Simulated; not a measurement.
## Os(0001) / 5.0 Å vacuum / Os(0001): how fine must the k-mesh be?

How does the current of Os(0001) / 5.0 Å vacuum / Os(0001) move with the k-mesh?

Calculated with an electronic-structure code; plane-wave DFT, PBE, PAW files; density and current solved under bias between two reservoirs (Landauer), atoms on ideal sites.

## Step 1: The structure

The cell holds 24 atoms: 24 Os. Cell: a = 2.734 Å, b = 2.734 Å, c = 66.517 Å, α = 90.0°, β = 90.0°, γ = 120.0°. It derives from Os. Regions: left lead, 12 atoms (12 Os); right lead, 12 atoms (12 Os). Vacuum lies along c.

## Step 2: Transmission mesh of span 12 Å

This rung takes 5×5 points for the density and 6×6 for the transmission; the ladder names a rung by the width, 12 Å, that the transmission's count times the spacing of lattice rows has to reach. The coarsest rung comes first, to see how wrong a quick look can be.

The input, input.yaml:

```yaml
crystal:
  lattice:
    - [2.7341, 0.0, 0.0]
    - [-1.36705, 2.3678000565, 0.0]
    - [0.0, 0.0, 66.5167]
  atoms:
    - { symbol: Os, position: [0.3333333333, 0.6666666667, 0.10523673] }
    - { symbol: Os, position: [0.6666666667, 0.3333333333, 0.1377075231] }
    - { symbol: Os, position: [0.3333333333, 0.6666666667, 0.1701783161] }
    - { symbol: Os, position: [0.6666666667, 0.3333333333, 0.2026491092] }
    - { symbol: Os, position: [0.3333333333, 0.6666666667, 0.2351199022] }
    - { symbol: Os, position: [0.6666666667, 0.3333333333, 0.2675906953] }
    - { symbol: Os, position: [0.3333333333, 0.6666666667, 0.3000614883] }
    - { symbol: Os, position: [0.6666666667, 0.3333333333, 0.3325322814] }
    - { symbol: Os, position: [0.3333333333, 0.6666666667, 0.3650030744] }
    - { symbol: Os, position: [0.6666666667, 0.3333333333, 0.3974738675] }
    - { symbol: Os, position: [0.3333333333, 0.6666666667, 0.4299446605] }
    - { symbol: Os, position: [0.6666666667, 0.3333333333, 0.4624154536] }
    - { symbol: Os, position: [0.6666666667, 0.3333333333, 0.5375845464] }
    - { symbol: Os, position: [0.3333333333, 0.6666666667, 0.5700553395] }
    - { symbol: Os, position: [0.6666666667, 0.3333333333, 0.6025261325] }
    - { symbol: Os, position: [0.3333333333, 0.6666666667, 0.6349969256] }
    - { symbol: Os, position: [0.6666666667, 0.3333333333, 0.6674677186] }
    - { symbol: Os, position: [0.3333333333, 0.6666666667, 0.6999385117] }
    - { symbol: Os, position: [0.6666666667, 0.3333333333, 0.7324093047] }
    - { symbol: Os, position: [0.3333333333, 0.6666666667, 0.7648800978] }
    - { symbol: Os, position: [0.6666666667, 0.3333333333, 0.7973508908] }
    - { symbol: Os, position: [0.3333333333, 0.6666666667, 0.8298216839] }
    - { symbol: Os, position: [0.6666666667, 0.3333333333, 0.8622924769] }
    - { symbol: Os, position: [0.3333333333, 0.6666666667, 0.89476327] }
kpoints:
  mp_grid: { grid: [5, 5, 1] }
hamiltonian:
  xc: pbe
scf:
  occupations: { method: fermi_dirac, width: 0.1 }
  max_iter: 80
output:
  current_voltage:
    leads: [[5, 7], [17, 19]]
    bias: [0.5]
    kmesh: [6, 6]
    de: 0.036
    electrode_ends: [11, 12]
  write_potential: true
  write_density: true
  volumetric_format: npy
```

Command:

```sh
$ dft run input.yaml --threads 4 --pin off --max-ram 15360MiB --backend cpu --events-out ev --progress --plain --runs-dir out
```

Numbers of over 12 decimals in the logs are rounded to 6 here.

Log:

```text
Engine: dft, aarch64-unknown-linux-gnu
Pseudopotentials: kind: paw
Pseudopotential: Os, paw, valence charge 16, recommended cutoff 420 eV (normal), Os.paw
Functional definition: PBE
  parameter kappa = 0.804
  parameter beta = 0.066725
  exchange = pbe_x(kappa = kappa, mu = beta*pi^2/3)
  correlation = pbe_c(beta = beta)
Crystal: 24 atoms, lattice volume = 430.616 Å³
Basis set: ecut = 420 eV, 8437 PW (Γ)
Bands: 231, of which v1, the nominal top of the filled ones, is band 192 counted from 1 (191 counted from 0)
Symmetry: 12 space group operations
Space group: P-6m2 (ITA 187), of the structure as read, at distance tolerance 7.6e-5 Å
k-points: 5 of 25 (time reversal used)
Non-local potential: Os, projectors of the file, l = 0: 3, l = 1: 2, l = 2: 2, l = 3: 1
PAW form: soft (Blöchl's): semilocal exchange-correlation on the pseudo side does not see the compensation charge
PAW one-centre angular grid: Os, 590 points (default); XC on 64 Gauss nodes
Initial density: superposition of atomic densities (neutral atoms: chi_scale 0, normalization atom), corrected by the library's trained network
Initial wavefunctions: pseudopotential atomic-orbital guess
Functional: x = pbe(κ = 0.804, μ = 0.219515), c = pbe(β = 0.066725)
SCF iter   1: F=—  HF=-273225.194467 eV  |F-HF|=—  |Δ(HF+E_count)|=         —  Δρ=1.03e-2  dr2=8.26e0  ethr=1.77e-3  ⟨swp⟩=7.4  Hψ=4617  notcnv=0  defer=8
preconditioner: auto → LDOS  [metal: Δε(μ)=0.026 eV  Ē_g=5.987 eV  σ=0.100 eV  W_gap=0.06  n_scr=98 (ndim 8)  ℏωp=24.8 eV  f_vac=0.188  D(μ)=16.90/eV (n_scr^D=86)  β→1.0]
SCF iter   2: F=—  HF=-273225.203455 eV  |F-HF|=—  |Δ(HF+E_count)|=   8.99e-3  Δρ=3.97e-3  dr2=2.02e-1  ethr=1.77e-3  ⟨swp⟩=2.0  Hψ=1347  notcnv=0  defer=9
SCF iter   3: F=—  HF=-273225.194069 eV  |F-HF|=—  |Δ(HF+E_count)|=   9.39e-3  Δρ=1.85e-3  dr2=4.63e-2  ethr=5.25e-5  ⟨swp⟩=2.8  Hψ=2039  notcnv=0  defer=9
SCF iter   4: F=—  HF=-273225.187321 eV  |F-HF|=—  |Δ(HF+E_count)|=   6.75e-3  Δρ=5.05e-4  dr2=3.33e-3  ethr=1.21e-5  ⟨swp⟩=2.6  Hψ=1917  notcnv=0  defer=9
SCF iter   5: F=—  HF=-273225.186746 eV  |F-HF|=—  |Δ(HF+E_count)|=   5.74e-4  Δρ=1.23e-4  dr2=3.49e-4  ethr=8.68e-7  ⟨swp⟩=2.6  Hψ=1989  notcnv=0  defer=9
SCF iter   6: F=—  HF=-273225.186752 eV  |F-HF|=—  |Δ(HF+E_count)|=   5.93e-6  Δρ=5.75e-5  dr2=6.23e-5  ethr=9.10e-8  ⟨swp⟩=2.2  Hψ=1666  notcnv=0  defer=9
SCF iter   7: F=—  HF=-273225.187188 eV  |F-HF|=—  |Δ(HF+E_count)|=   4.35e-4  Δρ=2.26e-5  dr2=8.91e-6  ethr=1.62e-8  ⟨swp⟩=2.8  Hψ=1989  notcnv=0  defer=9
SCF iter   8: F=—  HF=-273225.187188 eV  |F-HF|=—  |Δ(HF+E_count)|=   1.67e-7  Δρ=1.22e-5  dr2=1.76e-6  ethr=2.32e-9  ⟨swp⟩=2.4  Hψ=1760  notcnv=0  defer=9
SCF iter   9: F=—  HF=-273225.187188 eV  |F-HF|=—  |Δ(HF+E_count)|=   1.86e-8  Δρ=4.84e-6  dr2=4.56e-7  ethr=4.58e-10  ⟨swp⟩=2.2  Hψ=1720  notcnv=0  defer=9
SCF iter  10: F=-273225.187188 eV  HF=-273225.187188 eV  |F-HF|=1.54e-8  |Δ(HF+E_count)|=   5.59e-9  Δρ=2.14e-6  dr2=3.44e-8  ethr=2.60e-11  ⟨swp⟩=6.8  Hψ=3869  notcnv=0
SCF 1 converged in 10 iterations: F = -273225.187188 eV  dr2 = 3.44e-8
  greatest PAW one-centre occupation: 1.000 electrons in one spin orbital (limit 2), on the Os atom at site 16 (counted from 0), in its partial waves of l = 0
bias +0 V, iteration  1: dr2 3.93e-1 eV, mean Fermi level 19.0518 eV
bias +0 V, iteration  2: dr2 3.39e-2 eV, mean Fermi level 19.0578 eV
bias +0 V, iteration  3: dr2 2.98e-3 eV, mean Fermi level 19.0565 eV
bias +0 V, iteration  4: dr2 2.14e-4 eV, mean Fermi level 19.0573 eV
bias +0 V, iteration  5: dr2 1.63e-5 eV, mean Fermi level 19.0578 eV
bias +0 V, iteration  6: dr2 1.75e-6 eV, mean Fermi level 19.0580 eV
bias +0 V, iteration  7: dr2 3.47e-7 eV, mean Fermi level 19.0580 eV
bias +0 V, iteration  8: dr2 4.93e-8 eV, mean Fermi level 19.0581 eV
bias +0.5 V, iteration  1: dr2 2.27e2 eV, mean Fermi level 19.0989 eV
bias +0.5 V, iteration  2: dr2 4.18e1 eV, mean Fermi level 19.0693 eV
bias +0.5 V, iteration  3: dr2 1.40e0 eV, mean Fermi level 19.0570 eV
bias +0.5 V, iteration  4: dr2 1.12e-1 eV, mean Fermi level 19.0578 eV
bias +0.5 V, iteration  5: dr2 3.72e-2 eV, mean Fermi level 19.0588 eV
bias +0.5 V, iteration  6: dr2 4.71e-3 eV, mean Fermi level 19.0590 eV
bias +0.5 V, iteration  7: dr2 5.59e-4 eV, mean Fermi level 19.0592 eV
bias +0.5 V, iteration  8: dr2 3.08e-5 eV, mean Fermi level 19.0592 eV
bias +0.5 V, iteration  9: dr2 1.64e-6 eV, mean Fermi level 19.0592 eV
bias +0.5 V, iteration 10: dr2 1.17e-7 eV, mean Fermi level 19.0592 eV
bias +0.5 V, iteration 11: dr2 2.32e-8 eV, mean Fermi level 19.0592 eV
transmission: 28 of 266 steps passed
transmission: 54 of 266 steps passed
[...]
transmission: 266 of 266 steps passed
WARN: The output density's exchange-correlation potential varies sharply where the density is thin. Do not read a vacuum level from v_tot or v_xc, or from such a field of the output density. On a cell that repeats whose density bears no net charge and no dipole along the vacuum's axis use v_es (v_loc + v_h of the components); under efield.dipole_correction with no amplitude use v_es + v_field, which holds any externa [...]
SCF converged after 10 iterations
Free energy (F): -273225.187188 eV
Harris-Foulkes:  -273225.187188 eV  (|F-HF|=1.54e-8)
Internal energy: -273224.645918 eV  (E = F + TS)
E sigma→0 (E₀):  -273224.916553 eV
Entropy (-TS):   -0.541269 eV (-22.553 meV/atom)
Fermi energy:    19.042798 eV
--- Per-component energies (eV) ---
  E_band       = -4164.912954
  E_kinetic    = 13481.193379
  E_local      = -614916.860076  (includes V_loc(G=0)·N_el)
  E_nonlocal   = -46.521605
  E_hartree    = 304579.045492
  E_xc         = -6398.980470
  E_vxc        = -6814.663865  (∫ρ·V_xc dr)
  E_paw        = -216282.126213  (= ΣΔE_a)
  E_vpaw       = -5026.199503  (= ΣTr[D̂ρ^β])
  E_aug_tail   = -0.002020  (compensation charges beyond the density's cutoff)
  E_ewald      = 246359.605595
  E_smearing   = -0.541269  (= −TS)
  E_closure    = 0.000000  (closes the sum)
  Σ components = -273225.187188   (vs F -273225.187188, Δ=0.00e0)
--- Band table (eV; the first three rows and the last of 5) ---
  k-point 0: bands = [... 188 lower, 17.7258, 17.7258, 17.7258, 17.7714, 18.0341, 18.0341, 18.0342, 18.0342, ... 35 higher]
  k-point 1: bands = [... 188 lower, 17.7235, 17.7235, 17.8128, 17.8697, 18.0291, 18.0970, 18.0971, 18.1159, ... 35 higher]
  k-point 2: bands = [... 188 lower, 20.3186, 20.3902, 20.3904, 20.4701, 20.5221, 20.5221, 20.5518, 20.5518, ... 35 higher]
  k-point 4: bands = [... 188 lower, 20.1217, 20.1752, 20.1876, 20.2261, 20.5963, 20.5965, 20.6016, 20.6025, ... 35 higher]
--- Current–voltage curve ---
  leads      : [5, 7] from 7.00 to 30.76 and [17, 19] from 35.76 to 59.52 Å, reservoirs outside 22.12 and 44.40
  electrodes : end at 30.76 and 35.76 Å
  density    : 253 bands, filled at a thermal energy of 1.000e-1 eV; current at 300 K
  bias (V)   current (A)   every other point   every other energy   edges, levels   drop (V)   electrons moved   misfit (meV)   iterations
        +0      0.0000e0            0.0000e0             0.0000e0        0.0000e0     +0.000            0.00e0           79.5   8
      +0.5     2.1912e-6           6.6601e-7            2.1916e-6      5.9569e-13     +0.434           5.22e-3           75.9   11
  At 0 V the conductance is 5.8042e-6 S, 8.9657e13 S/m².
```

Run time: 2.2 min. Hardware: 4 threads of Arm Neoverse V1, shared host; peak memory 2.3 GiB; 8.3 min of CPU time.

The column dr2 measures how far the density is from self-consistency, as an energy; F and HF (Harris–Foulkes) agree once it is small.

The run finished; it serves as a test, and its numbers are not taken as the result.

## Step 3: Transmission mesh of span 25 Å

This rung takes 8×8 points for the density and 12×12 for the transmission; the ladder names a rung by the width, 25 Å, that the transmission's count times the spacing of lattice rows has to reach.

input.yaml: that of step 2 with these lines changed.

```diff
@@ -31,3 +31,3 @@
 kpoints:
-  mp_grid: { grid: [5, 5, 1] }
+  mp_grid: { grid: [8, 8, 1] }
 hamiltonian:
@@ -41,3 +41,3 @@
     bias: [0.5]
-    kmesh: [6, 6]
+    kmesh: [12, 12]
     de: 0.036
```

Log:

```text
[...]
Crystal: 24 atoms, lattice volume = 430.616 Å³
Basis set: ecut = 420 eV, 8437 PW (Γ)
Bands: 231, of which v1, the nominal top of the filled ones, is band 192 counted from 1 (191 counted from 0)
Symmetry: 12 space group operations
[...]
k-points: 10 of 64 (time reversal used)
[...]
SCF iter   1: F=—  HF=-273224.712345 eV  |F-HF|=—  |Δ(HF+E_count)|=         —  Δρ=1.04e-2  dr2=8.40e0  ethr=1.77e-3  ⟨swp⟩=7.4  Hψ=9620  notcnv=0  defer=14
[...]
SCF iter  10: F=-273224.703217 eV  HF=-273224.703217 eV  |F-HF|=2.78e-8  |Δ(HF+E_count)|=   7.16e-9  Δρ=1.59e-6  dr2=3.86e-8  ethr=2.60e-11  ⟨swp⟩=3.2  Hψ=4647  notcnv=0
SCF 1 converged in 10 iterations: F = -273224.703217 eV  dr2 = 3.86e-8
[...]
bias +0 V, iteration  1: dr2 2.14e-1 eV, mean Fermi level 19.0989 eV
bias +0 V, iteration  2: dr2 7.64e-3 eV, mean Fermi level 19.1010 eV
bias +0 V, iteration  3: dr2 6.71e-4 eV, mean Fermi level 19.1010 eV
bias +0 V, iteration  4: dr2 5.70e-5 eV, mean Fermi level 19.1014 eV
bias +0 V, iteration  5: dr2 3.75e-6 eV, mean Fermi level 19.1016 eV
bias +0 V, iteration  6: dr2 2.06e-7 eV, mean Fermi level 19.1017 eV
bias +0 V, iteration  7: dr2 2.43e-8 eV, mean Fermi level 19.1017 eV
bias +0.5 V, iteration  1: dr2 2.80e2 eV, mean Fermi level 19.1190 eV
bias +0.5 V, iteration  2: dr2 6.27e1 eV, mean Fermi level 19.1069 eV
bias +0.5 V, iteration  3: dr2 3.52e-1 eV, mean Fermi level 19.1032 eV
bias +0.5 V, iteration  4: dr2 5.93e-2 eV, mean Fermi level 19.1023 eV
bias +0.5 V, iteration  5: dr2 1.51e-2 eV, mean Fermi level 19.1023 eV
bias +0.5 V, iteration  6: dr2 7.18e-4 eV, mean Fermi level 19.1020 eV
bias +0.5 V, iteration  7: dr2 1.41e-4 eV, mean Fermi level 19.1018 eV
bias +0.5 V, iteration  8: dr2 2.57e-5 eV, mean Fermi level 19.1018 eV
bias +0.5 V, iteration  9: dr2 8.96e-7 eV, mean Fermi level 19.1018 eV
bias +0.5 V, iteration 10: dr2 8.02e-8 eV, mean Fermi level 19.1018 eV
transmission: 74 of 722 steps passed
transmission: 146 of 722 steps passed
[...]
transmission: 722 of 722 steps passed
[...]
SCF converged after 10 iterations
Free energy (F): -273224.703217 eV
[...]
Internal energy: -273224.173164 eV  (E = F + TS)
E sigma→0 (E₀):  -273224.438191 eV
Entropy (-TS):   -0.530053 eV (-22.086 meV/atom)
Fermi energy:    19.091607 eV
[...]
--- Band table (eV; the first three rows and the last of 10) ---
  k-point 0: bands = [... 188 lower, 17.7117, 17.7117, 17.7117, 17.7563, 18.0298, 18.0298, 18.0299, 18.0299, ... 35 higher]
  k-point 1: bands = [... 188 lower, 17.4334, 17.4335, 17.5763, 17.5764, 17.5937, 17.7271, 17.7303, 17.8045, ... 35 higher]
  k-point 2: bands = [... 188 lower, 18.3025, 18.3026, 18.3320, 18.3872, 18.4199, 18.4840, 18.6537, 18.6538, ... 35 higher]
  k-point 9: bands = [... 188 lower, 20.0173, 20.0695, 20.0740, 20.1121, 20.4523, 20.4527, 20.5007, 20.5021, ... 35 higher]
--- Current–voltage curve ---
[...]
electrodes : end at 30.76 and 35.76 Å
  density    : 255 bands, filled at a thermal energy of 1.000e-1 eV; current at 300 K
[...]
At 0 V the conductance is 8.6926e-6 S, 1.3427e14 S/m².
```

Run time: 4.4 min. Hardware: 4 threads; peak memory 2.7 GiB.

The run finished; it serves as a test, and its numbers are not taken as the result.

## Step 4: Transmission mesh of span 50 Å

This rung takes 8×8 points for the density and 22×22 for the transmission; the ladder names a rung by the width, 50 Å, that the transmission's count times the spacing of lattice rows has to reach.

input.yaml: that of step 3 with these lines changed.

```diff
@@ -41,3 +41,3 @@
     bias: [0.5]
-    kmesh: [12, 12]
+    kmesh: [22, 22]
     de: 0.036
```

Log:

```text
[...]
Crystal: 24 atoms, lattice volume = 430.616 Å³
Basis set: ecut = 420 eV, 8437 PW (Γ)
Bands: 231, of which v1, the nominal top of the filled ones, is band 192 counted from 1 (191 counted from 0)
Symmetry: 12 space group operations
[...]
k-points: 10 of 64 (time reversal used)
[...]
SCF iter   1: F=—  HF=-273224.712345 eV  |F-HF|=—  |Δ(HF+E_count)|=         —  Δρ=1.04e-2  dr2=8.40e0  ethr=1.77e-3  ⟨swp⟩=7.4  Hψ=9620  notcnv=0  defer=14
[...]
SCF iter  10: F=-273224.703217 eV  HF=-273224.703217 eV  |F-HF|=2.78e-8  |Δ(HF+E_count)|=   7.16e-9  Δρ=1.59e-6  dr2=3.86e-8  ethr=2.60e-11  ⟨swp⟩=3.2  Hψ=4647  notcnv=0
SCF 1 converged in 10 iterations: F = -273224.703217 eV  dr2 = 3.86e-8
[...]
bias +0 V, iteration  1: dr2 2.14e-1 eV, mean Fermi level 19.0989 eV
bias +0 V, iteration  2: dr2 7.64e-3 eV, mean Fermi level 19.1010 eV
bias +0 V, iteration  3: dr2 6.71e-4 eV, mean Fermi level 19.1010 eV
bias +0 V, iteration  4: dr2 5.70e-5 eV, mean Fermi level 19.1014 eV
bias +0 V, iteration  5: dr2 3.75e-6 eV, mean Fermi level 19.1016 eV
bias +0 V, iteration  6: dr2 2.06e-7 eV, mean Fermi level 19.1017 eV
bias +0 V, iteration  7: dr2 2.43e-8 eV, mean Fermi level 19.1017 eV
bias +0.5 V, iteration  1: dr2 2.80e2 eV, mean Fermi level 19.1190 eV
bias +0.5 V, iteration  2: dr2 6.27e1 eV, mean Fermi level 19.1069 eV
bias +0.5 V, iteration  3: dr2 3.52e-1 eV, mean Fermi level 19.1032 eV
bias +0.5 V, iteration  4: dr2 5.93e-2 eV, mean Fermi level 19.1023 eV
bias +0.5 V, iteration  5: dr2 1.51e-2 eV, mean Fermi level 19.1023 eV
bias +0.5 V, iteration  6: dr2 7.18e-4 eV, mean Fermi level 19.1020 eV
bias +0.5 V, iteration  7: dr2 1.41e-4 eV, mean Fermi level 19.1018 eV
bias +0.5 V, iteration  8: dr2 2.57e-5 eV, mean Fermi level 19.1018 eV
bias +0.5 V, iteration  9: dr2 8.96e-7 eV, mean Fermi level 19.1018 eV
bias +0.5 V, iteration 10: dr2 8.02e-8 eV, mean Fermi level 19.1018 eV
transmission: 202 of 1976 steps passed
transmission: 396 of 1976 steps passed
[...]
transmission: 1976 of 1976 steps passed
[...]
SCF converged after 10 iterations
Free energy (F): -273224.703217 eV
[...]
Internal energy: -273224.173164 eV  (E = F + TS)
E sigma→0 (E₀):  -273224.438191 eV
Entropy (-TS):   -0.530053 eV (-22.086 meV/atom)
Fermi energy:    19.091607 eV
[...]
--- Band table (eV; the first three rows and the last of 10) ---
  k-point 0: bands = [... 188 lower, 17.7117, 17.7117, 17.7117, 17.7563, 18.0298, 18.0298, 18.0299, 18.0299, ... 35 higher]
  k-point 1: bands = [... 188 lower, 17.4334, 17.4335, 17.5763, 17.5764, 17.5937, 17.7271, 17.7303, 17.8045, ... 35 higher]
  k-point 2: bands = [... 188 lower, 18.3025, 18.3026, 18.3320, 18.3872, 18.4199, 18.4840, 18.6537, 18.6538, ... 35 higher]
  k-point 9: bands = [... 188 lower, 20.0173, 20.0695, 20.0740, 20.1121, 20.4523, 20.4527, 20.5007, 20.5021, ... 35 higher]
--- Current–voltage curve ---
[...]
electrodes : end at 30.76 and 35.76 Å
  density    : 255 bands, filled at a thermal energy of 1.000e-1 eV; current at 300 K
[...]
At 0 V the conductance is 7.8952e-6 S, 1.2196e14 S/m².
```

The job ended after 5.5 min (4 threads; peak memory 2.7 GiB).

Numbers from this step:

| Item | Value |
| --- | --- |
| free energy | -273224.7032 eV |
| energy at zero smearing | -273224.4382 eV |
| Fermi energy | 19.09 eV |
| conductance at 0 V | 1.22e14 S/m² |
| conductance at 0 V per cell | 0.1019 G₀ |
| current at 0.5 V | 2.60e-6 A |
| voltage drop at 0.5 V | 0.4467 V |
| cell area | 6.474 Å² |
| I/V at the lowest positive bias, per cell | 0.06721 G₀ |

Cell area 6.474 Å². The current through one cell, I by bias:

| bias (V) | current through one cell, I (μA) |
| --- | --- |
| 0.000 | 0 |
| 0.500 | 2.60 |

Curves for up to five of the biases; the window between the two Fermi levels is ±V/2. Transmission per spin, zone mean against energy, zero at the mean Fermi level; read off at these points:

| energy (eV) | 0 V | 0.5 V |
| --- | --- | --- |
| -0.540 | - | 0.0787 |
| -0.504 | - | 0.0860 |
| -0.432 | - | 0.0864 |
| -0.396 | - | 0.0860 |
| -0.324 | - | 0.0984 |
| -0.288 | 0.106 | 0.0899 |
| -0.216 | 0.100 | 0.0878 |
| -0.180 | 0.112 | 0.0840 |
| -0.144 | 0.121 | 0.0816 |
| -0.072 | 0.109 | 0.0777 |
| -0.036 | 0.103 | 0.0723 |
| 0.000 | 0.0992 | 0.0615 |
| 0.036 | 0.103 | 0.0579 |
| 0.072 | 0.0923 | 0.0561 |
| 0.144 | 0.0699 | 0.0524 |
| 0.180 | 0.0734 | 0.0508 |
| 0.216 | 0.0530 | 0.0535 |
| 0.288 | 0.0706 | 0.0503 |
| 0.324 | - | 0.0668 |
| 0.396 | - | 0.0484 |
| 0.432 | - | 0.0432 |
| 0.504 | - | 0.0367 |
| 0.540 | - | 0.0354 |

Open channels of the leads at 0 V, zone mean against energy, zero at the Fermi level:

| energy (eV) | channels left | channels right |
| --- | --- | --- |
| -0.288 | 1.21 | 1.21 |
| -0.252 | 1.19 | 1.19 |
| -0.216 | 1.19 | 1.19 |
| -0.180 | 1.19 | 1.19 |
| -0.144 | 1.24 | 1.24 |
| -0.108 | 1.31 | 1.31 |
| -0.072 | 1.28 | 1.28 |
| -0.036 | 1.26 | 1.26 |
| 0.000 | 1.24 | 1.24 |
| 0.036 | 1.24 | 1.24 |
| 0.072 | 1.23 | 1.23 |
| 0.108 | 1.18 | 1.18 |
| 0.144 | 1.15 | 1.15 |
| 0.180 | 1.16 | 1.16 |
| 0.216 | 1.16 | 1.16 |
| 0.252 | 1.14 | 1.14 |
| 0.288 | 1.14 | 1.14 |

The Hartree potential energy less that at 0 V, planar mean, 0.5 V by z:

| z (Å) | Hartree potential energy less that at 0 V, planar mean, 0.5 V (eV) |
| --- | --- |
| 2 | 0.0948 |
| 4 | 0.190 |
| 6 | 0.252 |
| 8 | 0.251 |
| 10 | 0.251 |
| 12 | 0.249 |
| 14 | 0.247 |
| 16 | 0.242 |
| 18 | 0.236 |
| 20 | 0.230 |
| 22 | 0.219 |
| 24 | 0.209 |
| 26 | 0.206 |
| 28 | 0.210 |
| 30 | 0.216 |
| 32 | 0.184 |
| 34 | -0.0964 |
| 36 | -0.216 |
| 38 | -0.197 |
| 40 | -0.215 |
| 42 | -0.227 |
| 44 | -0.230 |
| 46 | -0.232 |
| 48 | -0.237 |
| 50 | -0.241 |
| 52 | -0.245 |
| 54 | -0.248 |
| 56 | -0.250 |
| 58 | -0.251 |
| 60 | -0.251 |
| 62 | -0.214 |
| 64 | -0.123 |
| 66 | -0.0268 |

The biased cycles converged, and the potential of a lead differs from one period to the next by at most 67 meV, more than the few hundredths of an eV wanted.

[end of part 1 of 2]

[Logs are printed without paths, hosts, clocks, repeated set-up lines and the standing remarks that a program may print on its own settings, such as how far it seeks lower states.]

[Hosts, paths, dates, database ids (printed as entryN), source tags and the programs' standing remarks are cut or masked in the printed files.]
